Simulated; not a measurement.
## armchair BAs nanoribbon (N = 3, H edges): bands by functional and under strain

Wanted: the relaxed geometry and the bands of the armchair BAs nanoribbon (N = 3, H edges).

Main program and level: unnamed code; DFT PBE, plane waves, PAW; relaxation of a wire's period, in the first sound run; inputs show where later runs differ.

This is a report of a sequence of runs, with most program output left out.

## Step 1: The structure

The cell holds 10 atoms: 3 B, 3 As and 4 H. Its edges and angles: a = 12.993 Å, b = 7.000 Å, c = 5.880 Å, α = 90.0°, β = 90.0°, γ = 90.0°. Vacuum lies along a and b. The structure's axis is c.

## Step 2: Relaxation of atoms and period

Band widths follow the bond lengths, so the wire is relaxed first. The atoms and the third cell vector are free; the box across stays fixed as vacuum. A Fermi-Dirac smearing is set since the result may be a metal. The pressure printed is a third of the stress's trace over the whole box, vacuum included; only the stress along the axis is relaxed.

File input.yaml:

```yaml
crystal:
  lattice:
    - [12.993, 0.0, 0.0]
    - [0.0, 7.0, 0.0]
    - [0.0, 0.0, 5.88]
  atoms:
    - { symbol: B, position: [0.369355661, 0.5, 0.0] }
    - { symbol: B, position: [0.630636319, 0.5, 0.0] }
    - { symbol: As, position: [0.369355661, 0.5, 0.333333333] }
    - { symbol: As, position: [0.630636319, 0.5, 0.333333333] }
    - { symbol: H, position: [0.269375818, 0.5, 0.460884354] }
    - { symbol: H, position: [0.730616162, 0.5, 0.460884354] }
    - { symbol: B, position: [0.49999599, 0.5, 0.5] }
    - { symbol: As, position: [0.49999599, 0.5, 0.833333333] }
    - { symbol: H, position: [0.292704448, 0.5, 0.902210884] }
    - { symbol: H, position: [0.707287532, 0.5, 0.902210884] }
kpoints:
  mp_grid: { grid: [1, 1, 14] }
scf:
  occupations: { method: fermi_dirac, width: 0.05 }
hamiltonian:
  xc: pbe
relax:
  cell: { fix: [a, b, alpha, beta, gamma] }
  max_steps: 60
```

The run is started by

```sh
$ dft run input.yaml --threads 8 --pin off --max-ram 16384MiB --backend cpu --events-out ev --progress --plain --runs-dir out
```

It took 3.4 s on 8 threads of AMD EPYC 9R45, shared host; peak memory 1.1 GiB.

Step by step:

```csv
step,energy less that of the first step (eV),largest force component (eV/Å),pressure (GPa),volume (Å³)
1,0.0000,1.0366,-0.15,534.79
2,-0.1667,0.5473,0.02,539.60
3,-0.1916,0.1557,0.04,538.06
4,-0.1933,0.0086,0.09,537.89
5*,-0.1940,0.0087,0.09,537.89
```

Relaxation steps marked * repeat the geometry before them on a plane-wave basis chosen anew for their cell, so energy and pressure can jump there.

The run keeps the 4 symmetry operations that it works with, so distortions that break them were not tested.

```csv
cell as run,before,after,change
c (Å),5.880,5.914,+0.6 %
```

The atoms that moved most (Å, along periodic axes as changes of fractional coordinates times the final cell, across vacuum about the mean position):

```csv
atom,dx,dy,dz,length
H5,0.086,0.000,-0.039,0.094
H6,-0.086,0.000,-0.039,0.094
As4,-0.083,0.000,-0.044,0.094
As3,0.083,0.000,-0.044,0.094
H10,0.051,0.000,0.029,0.059
H9,-0.051,0.000,0.029,0.059
As8,0.000,0.000,0.045,0.045
B7,0.000,0.000,0.039,0.039
```

The relaxed structure:

```cif
data_structure
_symmetry_space_group_name_H-M 'P 1'
_symmetry_Int_Tables_number 1
_cell_length_a 12.9930
_cell_length_b 7.0000
_cell_length_c 5.9141
_cell_angle_alpha 90.000
_cell_angle_beta 90.000
_cell_angle_gamma 90.000
_cell_volume 537.89
loop_
_atom_site_label
_atom_site_type_symbol
_atom_site_fract_x
_atom_site_fract_y
_atom_site_fract_z
_atom_site_occupancy
B1 B 0.36981 0.50000 0.00195 1
B2 B 0.63018 0.50000 0.00195 1
As3 As 0.37577 0.50000 0.32596 1
As4 As 0.62423 0.50000 0.32596 1
H5 H 0.27596 0.50000 0.45424 1
H6 H 0.72403 0.50000 0.45424 1
B7 B 0.50000 0.50000 0.50666 1
As8 As 0.50000 0.50000 0.84092 1
H9 H 0.28875 0.50000 0.90715 1
H10 H 0.71124 0.50000 0.90715 1
```

Numbers from this step:

```
cell length along the wire : 5.914 Å
```

The cell's length comes to 5.914 Å with spin left out.

## Step 3: The perfect wire

This step: DFT PBE, plane waves, PAW; channels and complex bands of a perfect wire.

At the relaxed period the Bloch states of the perfect wire are found at each energy: those that move forward count the open channels, and those that decay describe how a disturbance dies away inside the wire itself. An energy step of 0.035 eV is under the 0.039 eV that the program asks for its thermal average at 300 K.

File input.yaml:

```yaml
crystal:
  lattice:
    - [12.993, 0.0, 0.0]
    - [0.0, 7.0, 0.0]
    - [0.0, 0.0, 5.9140757994]
  atoms:
    - { symbol: B, position: [0.369814341, 0.5, 0.001954429] }
    - { symbol: B, position: [0.630177639, 0.5, 0.001954429] }
    - { symbol: As, position: [0.375766649, 0.5, 0.325962373] }
    - { symbol: As, position: [0.624225331, 0.5, 0.325962373] }
    - { symbol: H, position: [0.275960502, 0.5, 0.454242886] }
    - { symbol: H, position: [0.724031478, 0.5, 0.454242886] }
    - { symbol: B, position: [0.49999599, 0.5, 0.50665711] }
    - { symbol: As, position: [0.49999599, 0.5, 0.840919262] }
    - { symbol: H, position: [0.288748765, 0.5, 0.907147363] }
    - { symbol: H, position: [0.711243215, 0.5, 0.907147363] }
kpoints:
  mp_grid: { grid: [1, 1, 14] }
  band_path: { path: ["Γ", Z], npoints: 50 }
scf:
  occupations: { method: fermi_dirac, width: 0.05 }
hamiltonian:
  xc: pbe
output:
  transmission:
    e_range: [-2, 2]
    de: 0.035
    kmesh: [1, 1]
    reduced_basis: true
    leads: [[0, 0]]
  dos: { e_range: [-5, 4] }
  write_potential: true
  write_density: true
  volumetric_format: npy
  elf: true
```

Elapsed: 32 s, on 8 threads; peak memory 1.8 GiB.

Numbers from this step:

* channels at the energy nearest the Fermi level, one spin: 0
* conductance of the lead as this run defines it: 6.15e-12 G₀
* slowest decay in the lead at the energy nearest the Fermi level: 0.1195 Å⁻¹
* band gap: 1.371 eV

Open channels of the lead, one spin against energy, zero at the Fermi level:

energy (eV), open channels of the lead, one spin and a bar:
```
   -2.000       1.00 ###############
   -1.790       1.00 ###############
   -1.615       2.00 ##############################
   -1.405       1.00 ###############
   -1.195       1.00 ###############
   -0.985       1.00 ###############
   -0.810       1.00 ###############
   -0.600       0.00 
   -0.390       0.00 
   -0.215       0.00 
   -0.005       0.00 
    0.205       0.00 
    0.415       0.00 
    0.590       0.00 
    0.800       1.00 ###############
    1.010       1.00 ###############
    1.185       1.00 ###############
    1.395       1.00 ###############
    1.605       2.00 ##############################
    1.815       2.00 ##############################
```

The slowest values at each energy, most degenerate partners merged, listed up to 1.5 1/Å. Im kz of the slowest decaying states against energy, zero at the Fermi level:

```csv
energy (eV),decay 1 (Å⁻¹),decay 2 (Å⁻¹),decay 3 (Å⁻¹),decay 4 (Å⁻¹)
-2.000,0.334,0.338,0.423,0.493
-1.790,0.344,0.345,0.360,0.442
-1.615,0.349,0.351,0.454,1.11
-1.405,0.234,0.352,0.358,0.466
-1.195,0.354,0.362,0.364,0.476
-0.985,0.355,0.365,0.416,0.483
-0.810,0.354,0.366,0.438,0.487
-0.600,0.0592,0.353,0.366,0.452
-0.390,0.0996,0.350,0.365,0.455
-0.215,0.114,0.346,0.363,0.452
-0.005,0.119,0.341,0.359,0.443
0.205,0.113,0.335,0.354,0.427
0.415,0.0941,0.327,0.348,0.406
0.590,0.0598,0.320,0.341,0.384
0.800,0.310,0.332,0.350,0.476
1.010,0.298,0.305,0.321,0.469
1.185,0.254,0.286,0.310,0.462
1.395,0.157,0.271,0.295,0.452
1.605,0.253,0.277,0.440,0.601
1.815,0.232,0.253,0.428,0.550
```

The electronic bands at the labelled points (eV, zero at the Fermi level):

```csv
point,band 26,band 27,band 28,band 29,band 30,band 31,band 32,band 33
Γ,-3.20,-3.03,-1.62,-0.69,0.68,2.04,2.59,3.19
halfway,-3.37,-3.31,-1.56,-1.56,1.69,1.76,2.47,3.35
Z,-3.70,-2.78,-2.45,-1.49,1.51,2.53,2.72,2.84
```

ELF in the ca plane at fractional y = 0.500, with atoms of B and As and H within 0.2 Å of it. It is the smooth field of the valence electrons, not physical close to the nuclei.

Ten even steps from '_' (0.00 × 1e-1) to '@' (9.99 × 1e-1), each cell a mean:
```
________________________________
________________________________
________________________________
..________..--++==..______..==--
++________==%%@@@@==____..##@@%%
%%--____::##@@@@@@%%..__++@@@@@@
@@==::::--##@@@@@@%%..__##@@@@@@
##++**++==++##%%%%++____++@@@@@@
__++%%**--..::++==..____::++**--
--++##**--::==**++--....--**##**
**==----==**##%%**++**++++++**##
==::____::==**--__++%%##--..::++
++::....::++##++::++%%**==::--**
##++++++==++##%%##========**##%%
..++%%**--..::++==::____::++**--
::++##**--::==**++::____--**%%**
%%++======**%%@@@@##..__**@@@@@@
@@==....--%%@@@@@@%%..__**@@@@@@
##::____..**@@@@@@##____--@@@@@@
--________--##%%##--______++####
____________::--::__________::..
________________________________
________________________________
________________________________
```
Columns run along c (5.9 Å), rows up along a (13.0 Å). Atoms in or near the plane, at fractional coordinates: B at (0.00, 0.37), B at (0.00, 0.63), As at (0.33, 0.38), As at (0.33, 0.62), H at (0.45, 0.28), H at (0.45, 0.72), B at (0.51, 0.50), As at (0.84, 0.50), H at (0.91, 0.29), H at (0.91, 0.71).

Valence density in the ca plane at fractional y = 0.500, with atoms of B and As and H within 0.2 Å of it. It is the smooth field of the valence electrons, not physical close to the nuclei.

Values in e/Å³, 24 rows by 16 columns, each cell a mean:
```
 0  0  0  0  0  0  0  0  0  0  0  0  0  0  0  0
 0  0  0  0  0  0  0  0  0  0  0  0  0  0  0  0
 0  0  0  0  0  0  0  0  0  0  0  0  0  0  0  0
 0  0  0  0  0  0  0  0  0  0  0  0  0  0  0  0
 0  0  0  0  0  0  0  0  0  0  0  0  0  0  0  0
 0  0  0  0  0  0  0  0  0  0  0  0  0  0  0  0
 0  0  0  0  0  0  1  1  1  0  0  0  0  0  1  1
 1  0  0  1  1  2  2  1  0  0  0  0  0  0  1  1
 1  1  1  2 10 20  9  1  0  0  0  0  0  0  1  1
 1  1  1  1  6 13  6  1  0  0  0  0  0  0  1  1
 1  0  0  0  1  1  1  1  1  0  0  0  1  2  2  1
 0  0  0  0  0  0  1  1  1  1  1  1  7 20 13  2
 0  0  0  0  0  0  1  1  1  1  1  1  4 12  8  2
 1  0  0  0  1  2  2  1  1  0  0  0  0  1  1  1
 1  1  1  2 10 21 10  1  0  0  0  0  0  0  1  1
 1  1  1  1  6 12  6  1  0  0  0  0  0  0  1  1
 1  0  0  0  1  1  1  1  0  0  0  0  0  0  1  1
 0  0  0  0  0  0  1  1  0  0  0  0  0  0  1  1
 0  0  0  0  0  0  0  0  0  0  0  0  0  0  0  0
 0  0  0  0  0  0  0  0  0  0  0  0  0  0  0  0
 0  0  0  0  0  0  0  0  0  0  0  0  0  0  0  0
 0  0  0  0  0  0  0  0  0  0  0  0  0  0  0  0
 0  0  0  0  0  0  0  0  0  0  0  0  0  0  0  0
 0  0  0  0  0  0  0  0  0  0  0  0  0  0  0  0
```
Columns run along c (5.9 Å), rows up along a (13.0 Å). Atoms in or near the plane, at fractional coordinates: B at (0.00, 0.37), B at (0.00, 0.63), As at (0.33, 0.38), As at (0.33, 0.62), H at (0.45, 0.28), H at (0.45, 0.72), B at (0.51, 0.50), As at (0.84, 0.50), H at (0.91, 0.29), H at (0.91, 0.71).

Electrostatic potential energy in the ca plane at fractional y = 0.500, with atoms of B and As and H within 0.2 Å of it. With pseudopotentials it is smooth inside the atoms' cores, unlike the true potential.

Ten even steps from '_' (-44 eV) to '@' (2 eV), each cell a mean:
```
@@@@@@@@@@@@@@@@@@@@@@@@@@@@@@@@
@@@@@@@@@@@@@@@@@@@@@@@@@@@@@@@@
@@@@@@@@@@@@@@@@@@@@@@@@@@@@@@@@
@@@@@@@@@@@@@@@@@@@@@@@@@@@@@@@@
@@@@@@@@@@@@@@@@@@@@@@@@@@@@@@@@
@@@@@@@@@@@@%%##%%@@@@@@@@@@@@@@
@@@@@@@@%%%%++__++@@@@@@@@%%::==
==##%%##++**++**%%@@@@@@@@%%++==
__..**++%%@@%%++%%@@@@@@@@@@++__
..==##++##@@##++%%@@@@@@%%%%**::
##%%%%%%******++++##%%##****++**
##@@@@@@@@%%**____..**++%%@@@@++
##@@@@@@%%%%**::..--##****%%%%++
**##%%##++**++**##%%@@%%##******
__::**++%%@@%%++%%@@@@@@@@%%**__
__--##++##%%##++%%@@@@@@@@@@**..
##%%%%%%****++==##@@@@@@@@%%--==
@@@@@@@@@@@@**..**@@@@@@@@%%++**
@@@@@@@@@@@@@@%%@@@@@@@@@@@@@@@@
@@@@@@@@@@@@@@@@@@@@@@@@@@@@@@@@
@@@@@@@@@@@@@@@@@@@@@@@@@@@@@@@@
@@@@@@@@@@@@@@@@@@@@@@@@@@@@@@@@
@@@@@@@@@@@@@@@@@@@@@@@@@@@@@@@@
@@@@@@@@@@@@@@@@@@@@@@@@@@@@@@@@
```
Columns run along c (5.9 Å; values clipped at the 3rd and 97th percentile), rows up along a (13.0 Å). Atoms in or near the plane, at fractional coordinates: B at (0.00, 0.37), B at (0.00, 0.63), As at (0.33, 0.38), As at (0.33, 0.62), H at (0.45, 0.28), H at (0.45, 0.72), B at (0.51, 0.50), As at (0.84, 0.50), H at (0.91, 0.29), H at (0.91, 0.71).

By hand: a barrier of this wire, of length L, would pass T ∝ exp(−2κL) at this energy; with κ = 0.119 Å⁻¹ one decade takes ln 10 / (2κ) = 9.63 Å.

At the computed energy nearest the Fermi level there are 0 channels a spin, and the thermal average gives 6.1e-12 G₀; the gap is 1.37 eV.

## Step 4: Levels at the same atoms, level LDA, cutoff 420 eV

This step: DFT LDA, plane waves, PAW; bands of a perfect wire at the PBE geometry.

The atoms stay at the PBE geometry and the functional changes. At fixed atoms LDA and the gradient-corrected functionals usually give like bands; this run checks that. Against the first PBE run of this kind, the mesh along the wire has 11 points against 14.

Edit input.yaml of step 3 so:

```diff
@@ -17,3 +17,3 @@
 kpoints:
-  mp_grid: { grid: [1, 1, 14] }
+  mp_grid: { grid: [1, 1, 11] }
   band_path: { path: ["Γ", Z], npoints: 50 }
@@ -22,14 +22,2 @@
 hamiltonian:
-  xc: pbe
-output:
-  transmission:
-    e_range: [-2, 2]
-    de: 0.035
-    kmesh: [1, 1]
-    reduced_basis: true
-    leads: [[0, 0]]
-  dos: { e_range: [-5, 4] }
-  write_potential: true
-  write_density: true
-  volumetric_format: npy
-  elf: true
+  xc: lda
```

The job ended after 2.5 s (8 threads; peak memory 1.6 GiB).

This step gave:

```yaml
band_gap: 1.349 eV
```

The electronic bands at the labelled points (eV, zero at the Fermi level):

```csv
point,band 26,band 27,band 28,band 29,band 30,band 31,band 32,band 33
Γ,-3.10,-3.01,-1.62,-0.68,0.67,2.02,2.64,3.31
halfway,-3.33,-3.31,-1.56,-1.55,1.67,1.73,2.48,3.42
Z,-3.68,-2.78,-2.45,-1.48,1.47,2.55,2.67,2.82
```

The gap is 1.35 eV, against 1.37 eV under PBE at the relaxed period.

## Step 5: Levels at the same atoms, level PBEsol, cutoff 420 eV

This step: DFT PBEsol, plane waves, PAW; bands of a perfect wire at the PBE geometry.

Edit input.yaml of step 4 so:

```diff
@@ -22,2 +22,2 @@
 hamiltonian:
-  xc: lda
+  xc: pbesol
```

The job ended after 2.5 s (8 threads; peak memory 1.6 GiB; 19 s of CPU time).

The gap is 1.37 eV, against 1.37 eV under PBE at the relaxed period.

## Step 6: Levels at the same atoms, level r2SCAN, cutoff 500 eV

This step: DFT r2SCAN, plane waves, PAW; bands of a perfect wire at the PBE geometry.

The atoms stay at the PBE geometry and the functional changes. r2SCAN also reads the kinetic-energy density; it often gives larger moments and wider gaps than PBE, at a higher cost. Against the first PBE run of this kind, the cutoff is 500 eV against 420 and the mesh along the wire has 11 points against 14.

Edit input.yaml of step 5 so:

```diff
@@ -22,2 +22,2 @@
 hamiltonian:
-  xc: pbesol
+  xc: r2scan
```

Wall time 5 s (8 threads); peak memory 2.6 GiB.

Electronic bands along the path, in eV, zero at the Fermi level:

```csv
point,band 26,band 27,band 28,band 29,band 30,band 31,band 32,band 33
Γ,-3.44,-3.23,-1.76,-0.81,0.81,2.24,3.03,3.70
halfway,-3.61,-3.55,-1.71,-1.70,1.85,1.94,2.82,3.80
Z,-3.95,-2.99,-2.65,-1.63,1.68,2.83,3.02,3.09
```

The gap is 1.61 eV, against 1.37 eV under PBE at the relaxed period.

## Step 7: Another level of theory, level HSE06, cutoff 420 eV

This step: DFT HSE06, plane waves, PAW; levels of a perfect wire at the PBE geometry.

The atoms stay at the PBE geometry and the functional changes. HSE06 mixes in a quarter of short-range exact exchange, which removes part of the self-interaction that closes gaps; it is dear, so the mesh is thinner and no path is run. Against the first PBE run of this kind, the mesh along the wire has 6 points against 14.

Edit input.yaml of step 6 so:

```diff
@@ -17,4 +17,3 @@
 kpoints:
-  mp_grid: { grid: [1, 1, 11] }
-  band_path: { path: ["Γ", Z], npoints: 50 }
+  mp_grid: { grid: [1, 1, 6] }
 scf:
@@ -22,2 +21,2 @@
 hamiltonian:
-  xc: r2scan
+  xc: hse06
```

Wall time 10 s (8 threads); peak memory 4.9 GiB.

The gap is 1.91 eV, against 1.37 eV under PBE at the relaxed period.

## Step 8: The series together

Times are for 8 threads of AMD EPYC 9R45, shared host. The series side by side:

```csv
no.,level,band gap (eV),time,memory (GiB)
1,LDA,1.349,2.5 s,1.6
2,PBEsol,1.367,2.5 s,1.6
3,r2SCAN,1.612,5 s,2.6
4,HSE06,1.905,10 s,4.9
```

## Step 9: Two-component spinors

This step: DFT PBE, plane waves, fully relativistic PAW; bands of a perfect wire with spin-orbit coupling.

Spin-orbit coupling mixes the spins and splits bands that cross or touch without it, so it can open or close channels. Fully relativistic datasets take the place of the scalar ones. Against the first PBE run of this kind, the mesh along the wire has 9 points against 14.

Edit input.yaml of step 7 so:

```diff
@@ -17,3 +17,4 @@
 kpoints:
-  mp_grid: { grid: [1, 1, 6] }
+  mp_grid: { grid: [1, 1, 9] }
+  band_path: { path: ["Γ", Z], npoints: 50 }
 scf:
@@ -21,2 +22,6 @@
 hamiltonian:
-  xc: hse06
+  xc: pbe
+  pseudopotentials: { kind: paw_fr }
+magnetization:
+  noncollinear: true
+  spin_orbit: true
```

Elapsed: 19 s, on 8 threads; peak memory 4.9 GiB; 2.5 min of CPU time.

This step gave:

* band gap: 1.371 eV

Electronic bands along the path, in eV, zero at the Fermi level:

```csv
point,band 55,band 56,band 57,band 58,band 59,band 60,band 61,band 62
Γ,-1.62,-1.62,-0.69,-0.69,0.69,0.69,2.04,2.04
halfway,-1.56,-1.56,-1.56,-1.56,1.69,1.69,1.76,1.76
Z,-2.45,-2.45,-1.49,-1.49,1.51,1.51,2.53,2.53
```

The gap is 1.37 eV, against 1.37 eV under PBE at the relaxed period, with no moment.

## Step 10: Strain along the wire, period over the relaxed period 0.94, k-mesh 1×1×11

This step: DFT PBE, plane waves, PAW; relaxation at a fixed period.

The period is set to 0.94 times the relaxed one and the atoms relax within it: strain changes bond lengths and angles, which shifts the bands against each other. Against the first PBE run of this kind, the mesh along the wire has 11 points against 14.

The cell differs from the one that the last finished run ended in (c 5.914 → 5.559 Å).

Edit input.yaml of step 9 so:

```diff
@@ -4,3 +4,3 @@
     - [0.0, 7.0, 0.0]
-    - [0.0, 0.0, 5.9140757994]
+    - [0.0, 0.0, 5.5592312515]
   atoms:
@@ -17,3 +17,3 @@
 kpoints:
-  mp_grid: { grid: [1, 1, 9] }
+  mp_grid: { grid: [1, 1, 11] }
   band_path: { path: ["Γ", Z], npoints: 50 }
@@ -23,5 +23,6 @@
   xc: pbe
-  pseudopotentials: { kind: paw_fr }
-magnetization:
-  noncollinear: true
-  spin_orbit: true
+relax:
+  max_steps: 40
+  f_tol: 0.02
+output:
+  stress: true
```

Elapsed: 4.1 s, on 8 threads; peak memory 1.6 GiB; 30 s of CPU time.

Relaxation path:

```csv
step,energy less that of the first step (eV),largest force component (eV/Å)
1,0.0000,1.6713
2,-0.2506,0.7019
3,-0.3065,0.1000
4,-0.3072,0.0175
5,-0.3072,0.0176
```

Forces are held to the 4 operations that the run works with; a distortion that breaks them can't arise in this run.

The atoms that moved most (Å):

```csv
atom,dx,dy,dz,length
H6,0.004,0.000,0.167,0.167
H5,-0.004,0.000,0.167,0.167
H9,-0.013,0.000,-0.155,0.156
H10,0.013,0.000,-0.155,0.156
B2,0.058,0.000,-0.048,0.075
B1,-0.058,0.000,-0.048,0.075
As3,-0.061,0.000,0.037,0.071
As4,0.061,0.000,0.037,0.071
```

Final coordinates:

```xyz
10
Lattice="12.9930 0.0000 0.0000 0.0000 7.0000 0.0000 0.0000 0.0000 5.5592" Properties=species:S:1:pos:R:3
B     4.7469    3.5000   -0.0369
B     8.2460    3.5000   -0.0369
As    4.8211    3.5000    1.8488
As    8.1718    3.5000    1.8488
H     3.5820    3.5000    2.6925
H     9.4109    3.5000    2.6925
B     6.4964    3.5000    2.7818
As    6.4964    3.5000    4.7072
H     3.7386    3.5000    4.8880
H     9.2543    3.5000    4.8880
```

Numbers from this step:

| Quantity | Value |
| --- | --- |
| band gap | 1.215 eV |

The electronic bands at the labelled points (eV, zero at the Fermi level):

```csv
point,band 26,band 27,band 28,band 29,band 30,band 31,band 32,band 33
Γ,-3.37,-3.11,-1.94,-0.61,0.61,2.00,2.27,2.97
halfway,-3.58,-3.17,-1.84,-1.62,1.58,1.63,2.30,3.18
Z,-3.71,-2.94,-2.67,-1.73,1.21,2.43,2.75,2.94
```

The gap is 1.21 eV, against 1.37 eV under PBE at the relaxed period.

(Part 1 of 2 ends here.)

[Logs are printed without paths, hosts, clocks, repeated set-up lines and the standing remarks that a program may print on its own settings, such as how far it seeks lower states.]

[Hosts, paths, dates, database ids (printed as entryN), source tags and the programs' standing remarks are cut or masked in the printed files.]
